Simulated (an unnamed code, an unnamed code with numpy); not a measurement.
## AlGa7As8 (alloy, x = 0.875, one random ordering in a cell of 16 atoms, cell built by hand): Seebeck coefficient, 600 K against p-type doping, fitted and tested on a withheld row

The structure was built from a prototype and need not be the compound's stable phase.

System: AlGa7As8 (alloy, x = 0.875, one random ordering in a cell of 16 atoms, cell built by hand), 7 Ga, 1 Al and 8 As in the cell, space group F-43m. Cell as run: a = 8.015, b = 8.015, c = 8.015 Å, angles 60.0, 60.0, 60.0°, 16 atoms.

Method: DFT r2SCAN, scalar-relativistic, plane waves, PAW; PAW set soft_1 (unnamed code). Settings shared by all rows: cutoff 500 eV. The valence top is 3-fold degenerate, so holes have several branches whose masses depend on direction. Spin–orbit coupling, left out here, would split a branch off, which lowers the hole density of states and the p-type Seebeck coefficient. At 300 K and 1e18 cm⁻³ the holes give a Lorenz number of 2.63e-8 V²/K², against 1.86e-8 for one parabolic band: non-parabolic or further bands raise it, and so does an edge that the interpolation resolves poorly, so the value is rough. Semilocal functionals usually give gaps that are too small, and light masses that are too light along with them. Spin–orbit coupling is left out, which can shift and split bands of the heavier elements.

Boltzmann transport in rigid bands with a constant relaxation time, without phonon drag. Mean of the diagonal.

Results; the value marked ? is withheld:

```csv
p-type doping (cm⁻³),"Seebeck coefficient, 600 K (μV/K)"
1.000e17,?
1.000e18,644.6
3.000e18,550.2
1.000e19,447.5
3.000e19,355.3
1.000e20,258.4
3.000e20,172.8
1.000e21,79.3
```

What Seebeck coefficient, 600 K should the row at p-type doping = 1.000e17 cm⁻³ hold? Fit a suitable law to the other rows.

**Law.** For a non-degenerate semiconductor the Seebeck coefficient moves by (k/e) ln 10 = 198 μV/K for each decade of carriers, a straight line in log10 n. Only rows with |S| over 200 μV/K (a picked bound, near the onset of degeneracy) and past any maximum of |S| are used. In symbols, S = c0 + c1 log10 n, with Seebeck coefficient, 600 K in μV/K.

**Fit.** Least squares on 5 rows: the means are 18.9908 for log10 n and 451.2 for the value; the sums about the means are Sxx = 2.50063 and Sxy = -483.721. So c1 = Sxy/Sxx = -193.439 and c0 = 451.2 − c1 × 18.9908 = 4124.77.

```csv
p-type doping (cm⁻³),log10 n,computed,fit,computed − fit
1.000e18,18,644.6,642.87,1.73
3.000e18,18.477,550.2,550.60,-0.40
1.000e19,19,447.5,449.43,-1.93
3.000e19,19.477,355.3,357.16,-1.86
1.000e20,20,258.4,255.99,2.41
```

The slope is -193 μV/K a decade, 97 % of the non-degenerate 198.

**Prediction.** At p-type doping = 1.000e17 cm⁻³, log10 n = 17, so the law predicts 836.31 μV/K. The computed value is 842.8 μV/K, 6.49 above the prediction (0.8 % of it). The row lies beyond the fitted rows, so this is an extrapolation. The miss is 3.6 times the rms residual of the fit, 1.80.

Measured cost of this study's runs, whether or not they are used above (unnamed code, r2SCAN, AlGa7As8, 16 atoms, k-mesh 4×4×4, cutoff 500 eV), all on 4 threads of Intel Xeon at 2.50GHz (Skylake/Cascade Lake), shared host:

| run | dense mesh | runs | wall time |
| --- | --- | --- | --- |
| SCF | – | 1 | 37 s |
| cell relaxation | – | 2 | 2 to 2.5 min each |
| SCF, dense-mesh levels and bands, from a saved state | 6×6×6 | 1 | 2.3 min |
| SCF and states at listed k-points, from a saved state | – | 1 | 5.2 min |

Each time is that of one step. Some steps read the files of earlier runs, which need not all be listed here.

[Launcher and loader lines and one remark on files are left out of these logs.]

[Logs are printed without paths, hosts, clocks, repeated set-up lines and the standing remarks that a program may print on its own settings, such as how far it seeks lower states.]

[Hosts, paths, dates, database ids (printed as entryN), source tags and the programs' standing remarks are cut or masked in the printed files.]
